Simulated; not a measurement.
# Simulated STM of Fe monolayer on Os(0001), started ferromagnetic, part 3 of 3

What would an STM show on Fe monolayer on Os(0001), started ferromagnetic at several biases?

Plane-wave DFT, PBE, built-in PAW (the session's first sound run).

So far, work function, upper face (eV): step 2 (relaxing the slab) 4.54.

In doubt: warnings of the run leave room for a lower electronic state, so energies may not be the lowest and differences between runs may mislead.

## (3) Images and spectra (continued)

Level of this step: plane-wave DFT, PBE, built-in PAW; Tersoff-Hamann images.

Band density in the ca plane at fractional y = 0.000, with atoms of Os and Fe within 0.2 Å of it.

Ten steps, logarithmic in the rise over the least value, from '0' (0.0 Å⁻³) to '9' (1.4 Å⁻³), each cell a mean:
```
44442000001233321000111489631000000000000000
33331011111123311111111356421000000000000000
22211112211112110122221123321000000000000000
11110122211011100122221122221000000000000000
22211112111112110122221123321000000000000000
33331011111123321111111356421000000000000000
44442000001233321000111489631000000000000000
44442000000233321000011499731000000000000000
44431001101233321011111477531000000000000000
23221011111122210112211234321000000000000000
11110122211011100122221122221000000000000000
11110122211011100122221122221000000000000000
23321011111122210112211234321000000000000000
44432001001233321011111477531000000000000000
44442000000233321000011499731000000000000000
```
Columns run along c (16.0 Å, from fractional 0.31 to 0.94 of the cell), rows up along a (5.5 Å). Atoms in or near the plane, at fractional coordinates: Os at (0.33, 0.00), Os at (0.33, 0.50), Os at (0.50, 0.00), Os at (0.50, 0.50), Fe at (0.67, 0.00), Fe at (0.67, 0.50).

By hand: a state at energy E under a flat barrier decays with κ = 0.512 √(barrier in eV) Å⁻¹. For the window at +0.05 V the mean barrier is 4.51 − (+0.03) = 4.48 eV, so κ = 1.08 Å⁻¹ for states at the zone centre; the fit gives 1.10 Å⁻¹. The two agree.

Over the biases and setpoints the corrugation runs from 0.0010 to 0.061 Å.

## (4) A changed input

A run with a changed input: it repeats the earlier run that gave the images with kpoints.mp_grid.grid from [12, 24, 1] to [3, 6, 1]; its output block differs too.

Contents of input.yaml:

```yaml
crystal:
  lattice:
    - [5.48, 0.0, 0.0]
    - [1.37, 2.3729096064, 0.0]
    - [0.0, 0.0, 25.5447585]
  atoms:
    - { symbol: Os, position: [0.0, 0.0, 0.3327492801] }
    - { symbol: Os, position: [0.5, 0.0, 0.3327492801] }
    - { symbol: Os, position: [0.33333333, 0.66666667, 0.4174331889] }
    - { symbol: Os, position: [0.83333333, 0.66666667, 0.4174331889] }
    - { symbol: Os, position: [-3.0e-09, 3.0e-09, 0.5023313312] }
    - { symbol: Os, position: [0.499999997, 3.0e-09, 0.5023313312] }
    - { symbol: Os, position: [0.3333333311, 0.6666666689, 0.5876913273] }
    - { symbol: Os, position: [0.8333333311, 0.6666666689, 0.5876913273] }
    - { symbol: Fe, position: [-8.4e-09, 8.4e-09, 0.6677023191], spin: 3.0 }
    - { symbol: Fe, position: [0.4999999916, 8.4e-09, 0.6677023191], spin: 3.0 }
magnetization:
  spin_polarized: true
kpoints:
  mp_grid: { grid: [3, 6, 1] }
hamiltonian:
  xc: pbe
scf:
  occupations: { method: fermi_dirac, width: 0.05 }
  convergence: { dr2_threshold: 1.0e-09 }
  n_extra_bands: 22
efield:
  axis: 3
  dipole_correction: true
  ramp_position: 0.97
  ramp_width: 0.06
output:
  band_densities: [{ e_range: [-0.4, 0] }, { e_range: [0, 0.4] }]
  write_potential: true
  write_density: true
  volumetric_format: npy
```

The run is started by

```sh
> dft run input.yaml --threads 4 --pin off --max-ram 6144MiB --backend cpu --events-out ev --progress --plain --runs-dir out
```

Numbers of over 12 decimals in the logs are rounded to 6 here.

What it wrote:

```text
[...]
Crystal: 10 atoms, lattice volume = 332.172 Å³
Basis set: ecut = 420 eV, 6471 PW (Γ)
Bands: 102, of which v1, the nominal top of the filled ones, is band 80 counted from 1 (79 counted from 0)
Symmetry: 4 space group operations
k-points: 8 of 18 (time reversal used)
[...]
Starting moments: Σ|m| = 6 μB on 2 of 10 sites
[...]
SCF iter   1: F=—  HF=-100033.662760 eV  |F-HF|=—  |Δ(HF+E_count)|=         —  Δρ=2.15e-2 (↑2.07e-2 ↓2.15e-2)  dr2=1.99e1  dr2_m=1.65e-1  M=4.990 μB ∫|m|=5.692 μB  β_m=1.00  ethr=3.10e-3  p=-0.000 e·Å  D=-1.15e-6 V/Å  ΔV_dip=0.00 eV  dr2_dipole=3.41e0  V_vac-E_F(+/−)=6.73/6.73 eV  ⟨swp⟩=8.0  Hψ=7293  notcnv=0  defer=16
[...]
spin=Collinear: Resta preconditioning applied to the charge; magnetization (m = ρ↑ − ρ↓) channel mixes plain (no charge-response kernel on spin).
SCF iter   2: F=—  HF=-100034.112411 eV  |F-HF|=—  |Δ(HF+E_count)|=   4.50e-1  Δρ=2.51e-2 (↑1.96e-2 ↓2.51e-2)  dr2=1.21e2  dr2_m=3.33e-1  M=5.509 μB ∫|m|=6.541 μB  β_m=0.14  ethr=3.10e-3  p=-0.111 e·Å  D=-6.02e-2 V/Å  ΔV_dip=1.54 eV  dr2_dipole=6.59e1  V_vac-E_F(+/−)=7.27/5.73 eV  ⟨swp⟩=2.4  Hψ=2453  notcnv=0  defer=116  recentre
[...]
SCF iter  19: F=-100032.426584 eV  HF=-100032.426584 eV  |F-HF|=7.42e-10  |Δ(HF+E_count)|=  5.82e-11  Δρ=1.27e-7 (↑9.19e-8 ↓1.27e-7)  dr2=6.46e-10  dr2_m=4.22e-12  M=4.640 μB ∫|m|=5.691 μB  ethr=1.00e-12  p=0.048 e·Å  D=2.61e-2 V/Å  ΔV_dip=-0.67 eV  dr2_dipole=3.16e-10  V_vac-E_F(+/−)=4.52/5.19 eV  ⟨swp⟩=11.3  Hψ=6148  notcnv=0
SCF 1 converged in 19 iterations: F = -100032.426584 eV  dr2 = 6.46e-10
[...]
SCF converged after 19 iterations
Magnetization: 4.6404 μB (82.3202 up, 77.6798 down)
Absolute magnetization: 5.6941 μB (∫|ρ↑−ρ↓|, with the PAW one-centre terms)
[...]
Per-site moments (μB) at R_I (Å): [(0.00463634, 1.105477), (0.00463634, 1.105477), (0.017845, 1.105477), (0.017845, 1.105477), (-0.035644, 1.107300), (-0.035644, 1.107300), (-0.108687, 1.066127), (-0.108687, 1.066127), (2.477122, 1.066127), (2.477122, 1.066127)]
Free energy (F): -100032.426584 eV
[...]
Internal energy: -100032.368959 eV  (E = F + TS)
E sigma→0 (E₀):  -100032.397771 eV
Entropy (-TS):   -0.057625 eV (-5.762 meV/atom)
Fermi energy:    7.276426 eV
Dipole field:    D = 0.026042 V/Å  (p = 0.047805 e·Å, saw-weighted, corrected)
Work function:   Φ+ = 4.5220 eV   Φ− = 5.1872 eV
[...]
--- Band table (eV; the first three rows and the last of 16) ---
  k-point 0 ↑: bands = [... 76 lower, 5.9540, 6.4845, 6.4845, 6.6175, 6.8499, 7.1386, 7.5722, 7.5827, ... 18 higher]
  k-point 1 ↑: bands = [... 76 lower, 5.6694, 5.7721, 5.8398, 5.8824, 6.4518, 6.5070, 6.5948, 6.9109, ... 18 higher]
  k-point 2 ↑: bands = [... 76 lower, 6.2376, 6.5948, 6.9109, 6.9274, 7.0843, 7.4321, 7.6529, 7.6860, ... 18 higher]
  k-point 7 ↓: bands = [... 76 lower, 6.9020, 6.9020, 7.2371, 7.2371, 7.5589, 7.5589, 7.9144, 7.9144, ... 18 higher]
--- Band densities, each state counted as filled ---
  window                                       electrons  max residual (eV)  cut levels
  e_range: [-0.4, 0]                 1.500000 + 2.888889             2.7e-6           0
  e_range: [0, 0.4]                  2.333333 + 2.111111             1.7e-5           0
```

It took 28 s on 4 threads of Arm Neoverse V2, shared host; peak memory 1.3 GiB.

```tsv
quantity	this run	earlier run	difference
work function, upper face (eV)	4.522	4.506	0.016
work function, lower face (eV)	5.187	5.347	-0.16
dipole along the normal (e·Å)	0.04781	0.06042	-0.013
total moment (μB)	4.640	4.906	-0.27
decay constant at -0.4 V (Å⁻¹)	1.267	1.111	0.16
corrugation at -0.4 V, setpoint from 3 Å (Å)	0.09576	0.06144	0.034
corrugation at -0.4 V, setpoint from 3 Å, polarised tip (Å)	0.03827	0.01938	0.019
decay constant at +0.4 V (Å⁻¹)	1.048	1.045	0.0027
corrugation at +0.4 V, setpoint from 3 Å (Å)	0.02106	0.006767	0.014
```

What moves beyond 0.01 in its unit (for the dipole 0.5 % and 5e-5 e·Å, for corrugations under 0.1 Å a tenth of their size): dipole along the normal (-0.0126 e·Å), work function, lower face (-0.16 eV), decay constant at -0.4 V (+0.156 Å⁻¹), total moment (-0.265 μB) and corrugation at -0.4 V, setpoint from 3 Å, polarised tip (+0.0189 Å), among others.

The change shows in the results, which are not taken further.

## (5) Varying the input: basis.ecutrho_ratio = 8

Another changed input: it repeats the earlier run that gave the images with basis.ecutrho_ratio to 8; its output block differs too.

input.yaml: that of step 4 with these lines changed.

```diff
@@ -19,3 +19,3 @@
 kpoints:
-  mp_grid: { grid: [3, 6, 1] }
+  mp_grid: { grid: [12, 24, 1] }
 hamiltonian:
@@ -36 +36,3 @@
   volumetric_format: npy
+basis:
+  ecutrho_ratio: 8
```

What it wrote:

```text
[...]
Crystal: 10 atoms, lattice volume = 332.172 Å³
Basis set: ecut = 420 eV, 6471 PW (Γ)
Bands: 102, of which v1, the nominal top of the filled ones, is band 80 counted from 1 (79 counted from 0)
Symmetry: 4 space group operations
k-points: 85 of 288 (time reversal used)
[...]
Starting moments: Σ|m| = 6 μB on 2 of 10 sites
[...]
SCF iter   1: F=—  HF=-100033.797060 eV  |F-HF|=—  |Δ(HF+E_count)|=         —  Δρ=2.28e-2 (↑1.86e-2 ↓2.28e-2)  dr2=1.96e1  dr2_m=1.44e-1  M=5.645 μB ∫|m|=6.198 μB  β_m=1.00  ethr=3.10e-3  p=0.000 e·Å  D=8.68e-8 V/Å  ΔV_dip=-0.00 eV  dr2_dipole=1.62e0  V_vac-E_F(+/−)=6.83/6.83 eV  ⟨swp⟩=8.0  Hψ=76695  notcnv=0  defer=207
[...]
SCF iter  16: F=-100032.367215 eV  HF=-100032.367215 eV  |F-HF|=1.09e-9  |Δ(HF+E_count)|=  3.78e-10  Δρ=1.91e-7 (↑1.24e-7 ↓1.91e-7)  dr2=9.34e-10  dr2_m=3.73e-11  M=4.905 μB ∫|m|=5.830 μB  ethr=1.00e-12  p=0.060 e·Å  D=3.29e-2 V/Å  ΔV_dip=-0.84 eV  dr2_dipole=3.23e-10  V_vac-E_F(+/−)=4.51/5.35 eV  ⟨swp⟩=11.9  Hψ=70662  notcnv=0
SCF 1 converged in 16 iterations: F = -100032.367215 eV  dr2 = 9.34e-10
[...]
SCF converged after 16 iterations
Magnetization: 4.9055 μB (82.4527 up, 77.5473 down)
Absolute magnetization: 5.8338 μB (∫|ρ↑−ρ↓|, with the PAW one-centre terms)
[...]
Per-site moments (μB) at R_I (Å): [(0.00152166, 1.105477), (0.00152166, 1.105477), (0.029491, 1.105477), (0.029491, 1.105477), (-0.037932, 1.107300), (-0.037932, 1.107300), (-0.094952, 1.066127), (-0.094952, 1.066127), (2.538170, 1.066127), (2.538170, 1.066127)]
Free energy (F): -100032.367215 eV
[...]
Internal energy: -100032.283678 eV  (E = F + TS)
E sigma→0 (E₀):  -100032.325447 eV
Entropy (-TS):   -0.083537 eV (-8.354 meV/atom)
Fermi energy:    7.181340 eV
Dipole field:    D = 0.032892 V/Å  (p = 0.060379 e·Å, saw-weighted, corrected)
Work function:   Φ+ = 4.5062 eV   Φ− = 5.3465 eV
[...]
--- Band table (eV; the first three rows and the last of 170) ---
  k-point 0 ↑: bands = [... 76 lower, 5.9559, 6.4668, 6.5265, 6.5265, 6.8321, 7.1368, 7.5243, 7.6185, ... 18 higher]
  k-point 1 ↑: bands = [... 76 lower, 5.9769, 6.3983, 6.4293, 6.5076, 6.8255, 7.0365, 7.2552, 7.5069, ... 18 higher]
  k-point 2 ↑: bands = [... 76 lower, 5.9563, 6.1922, 6.1967, 6.4684, 6.6779, 6.8010, 7.0876, 7.2339, ... 18 higher]
  k-point 84 ↓: bands = [... 76 lower, 7.4435, 7.4435, 7.5485, 7.5485, 8.3375, 8.3375, 8.7855, 8.7855, ... 18 higher]
--- Band densities, each state counted as filled ---
  window                                       electrons  max residual (eV)  cut levels
  e_range: [-0.4, 0]                 1.680556 + 3.062500             3.1e-6           0
  e_range: [0, 0.4]                  1.649306 + 1.961806             1.2e-5           0
```

The job ended after 4.7 min (4 threads; peak memory 5.5 GiB; 18 min of CPU time).

This step gave:

- energy at zero smearing: -100032.3254 eV
- total moment: 4.905 μB
- work function, lower face: 5.346 eV
- dipole along the normal: 0.06038 e·Å
- step between the vacuum levels: -0.8402 eV

Tip height over the top atom over a1 and a2. Constant current at the density 2.617e-04 e/Å^3, sample bias -0.4 V.

Ten even steps from '0' (2.966 Å) to '9' (3.028 Å):
```
001346777643100023567765320
001246777653200023567776421
001246788764210023578887532
111246788875321123578887642
211346789876431123578998753
322346799987532223578999764
432346799997643234578999875
433346799998754334578999976
543446789998764434568999986
644446789999865444568999987
654455789999875544567899987
655455678999876544567899987
765555678898876555567789987
765555677888876555556788887
665555667777776655556677777
665555566677766555555667776
655555555666665555555566666
555555555555555555555555555
445555555444444555555544444
444555554443334445555444333
334455554433233445555443322
233455554332222344555443222
123455554321111234555543211
012455655421001234555543210
012345665431000134566543210
001345665431000124566654210
001346676542000024567664310
```
Columns: a1 from 0 to 0.963; rows upwards: a2 from 0 to 0.963.

Tip height over the top atom over a1 and a2. Constant current at the density 2.949e-04 e/Å^3, sample bias -0.4 V, tip polarisation 0.4 along the up spin.

Values in Å, 12 rows by 16 columns, each cell a mean:
```
2.992 2.994 2.998 3.003 3.004 3.003 2.999 2.994 2.992 2.994 2.999 3.003 3.005 3.003 2.999 2.995
2.993 2.994 2.998 3.004 3.007 3.007 3.003 2.997 2.994 2.994 2.999 3.004 3.007 3.007 3.003 2.998
2.996 2.995 2.998 3.004 3.009 3.009 3.006 3.001 2.996 2.995 2.999 3.004 3.008 3.009 3.006 3.001
2.999 2.996 2.998 3.004 3.008 3.011 3.009 3.004 2.999 2.996 2.999 3.003 3.008 3.011 3.009 3.004
3.000 2.997 2.998 3.002 3.007 3.010 3.010 3.006 3.001 2.997 2.998 3.002 3.007 3.010 3.010 3.006
3.002 2.998 2.997 3.000 3.004 3.008 3.009 3.006 3.002 2.998 2.997 3.000 3.004 3.008 3.008 3.006
3.001 2.998 2.997 2.998 3.001 3.004 3.006 3.005 3.001 2.998 2.997 2.998 3.001 3.005 3.006 3.005
3.000 2.998 2.997 2.997 2.999 3.001 3.002 3.002 3.000 2.998 2.997 2.997 2.999 3.001 3.002 3.002
2.998 2.997 2.997 2.997 2.997 2.998 2.998 2.998 2.998 2.997 2.997 2.997 2.997 2.998 2.998 2.998
2.996 2.996 2.997 2.998 2.997 2.997 2.996 2.995 2.995 2.996 2.997 2.998 2.997 2.997 2.996 2.995
2.993 2.995 2.998 2.999 2.999 2.997 2.995 2.993 2.993 2.995 2.998 2.999 2.999 2.997 2.995 2.993
2.992 2.994 2.998 3.001 3.001 3.000 2.996 2.993 2.992 2.994 2.998 3.001 3.002 3.000 2.996 2.993
```
Columns: a1 from 0 to 0.963; rows upwards: a2 from 0 to 0.963.

Tip height over the top atom over a1 and a2. Constant current at the density 5.905e-04 e/Å^3, sample bias +0.4 V.

Ten even steps from '0' (2.9960 Å) to '9' (3.0030 Å):
```
112457777754211124577775421
112457888774211124778887542
112457888875421124778887742
212457889887422224788988754
222457899987542224788998874
422457899998744244789999875
444457899998754444789999987
544457899998754444578999987
544457899999875444578999987
554455889999875444578999988
754445789999875444578999998
754445789999875544557899998
754445578999875544457889988
754444578898875544455788988
754444557888875544445788888
754444457788775544445577887
554444455777775544444557777
554444445577755544244555777
554444444555555444444455555
444444444444444444444444444
444444444444444444444444444
244444444442224444444444422
224444444442222444444444222
124445554442112244555544221
112455555442111244555554211
112455555542111244555554421
012455777542111124577755421
```
Columns: a1 from 0 to 0.963; rows upwards: a2 from 0 to 0.963.

The tip height over the top atom is 3.00 Å all over the map of a1 and a2.

```tsv
quantity	this run	earlier run	difference
work function, upper face (eV)	4.506	4.506	3.5e-4
work function, lower face (eV)	5.346	5.347	-2.7e-4
dipole along the normal (e·Å)	0.06038	0.06042	-4.4e-5
total moment (μB)	4.905	4.906	-3.2e-5
decay constant at -0.4 V (Å⁻¹)	1.111	1.111	-5.4e-5
corrugation at -0.4 V, setpoint from 3 Å (Å)	0.06170	0.06144	2.6e-4
corrugation at -0.4 V, setpoint from 3 Å, polarised tip (Å)	0.01941	0.01938	2.9e-5
decay constant at +0.4 V (Å⁻¹)	1.045	1.045	-8.9e-5
corrugation at +0.4 V, setpoint from 3 Å (Å)	0.007018	0.006767	2.5e-4
```

Nothing in the table moves by 0.01 in its unit (for the dipole 0.5 % and 5e-5 e·Å).

## (6) What came out

| Property | Result |
| --- | --- |
| work function | 4.51 eV |
| filled states, sample bias -0.05 V, setpoint the mean density at 3 Å | corrugation 0.013 Å, highest over Fe |
| filled states, sample bias -0.05 V, setpoint the mean density at 4.5 Å | corrugation 0.0010 Å, too flat to name a site |
| filled states, sample bias -0.4 V, setpoint the mean density at 3 Å | corrugation 0.061 Å, highest over Os |
| filled states, sample bias -0.4 V, setpoint the mean density at 4.5 Å | corrugation 0.010 Å, highest over Os |
| filled states, sample bias -1.2 V, setpoint the mean density at 3 Å | corrugation 0.029 Å, highest over Os |
| filled states, sample bias -1.2 V, setpoint the mean density at 4.5 Å | corrugation 0.0065 Å, too flat to name a site |
| empty states, sample bias +0.05 V, setpoint the mean density at 3 Å | corrugation 0.031 Å, highest over Os |
| empty states, sample bias +0.05 V, setpoint the mean density at 4.5 Å | corrugation 0.0063 Å, too flat to name a site |
| empty states, sample bias +0.4 V, setpoint the mean density at 3 Å | corrugation 0.0068 Å, too flat to name a site |
| empty states, sample bias +0.4 V, setpoint the mean density at 4.5 Å | corrugation 0.0029 Å, too flat to name a site |
| empty states, sample bias +1.2 V, setpoint the mean density at 3 Å | corrugation 0.018 Å, highest over Fe |
| empty states, sample bias +1.2 V, setpoint the mean density at 4.5 Å | corrugation 0.0012 Å, too flat to name a site |

**Reading.** The bright spots lie over Fe or, by bias and height, over Os in the filled states and over Os or, by bias and height, over Fe in the empty states, with corrugations from 0.0010 to 0.061 Å. Between 3 and 5 Å the density falls as exp(−2κz) with κ from 1.04 to 1.18 Å⁻¹, so the current drops by a factor of 8.0 to 11 per ångström. A spin-polarised tip changes the corrugation; over all biases run the largest change is from 0.061 to 0.019 Å. Windows of 0.1 eV or less hold few states of the mesh, so their images are sensitive to sampling. The Tersoff-Hamann model takes an s-wave tip and leaves out forces between tip and sample. The in-plane cell was held at the value typed in, not relaxed. The program found another magnetic order that lies lower in at least one run, so the order shown is not the ground state. Spin-orbit coupling is left out, which matters for the bands of elements this heavy. The program flags that a lower electronic or magnetic state may exist in some of these runs, so differences between them are in doubt.

[Logs are printed without paths, hosts, clocks, repeated set-up lines and the standing remarks that a program may print on its own settings, such as how far it seeks lower states.]

[Hosts, paths, dates, database ids (printed as entryN), source tags and the programs' standing remarks are cut or masked in the printed files.]
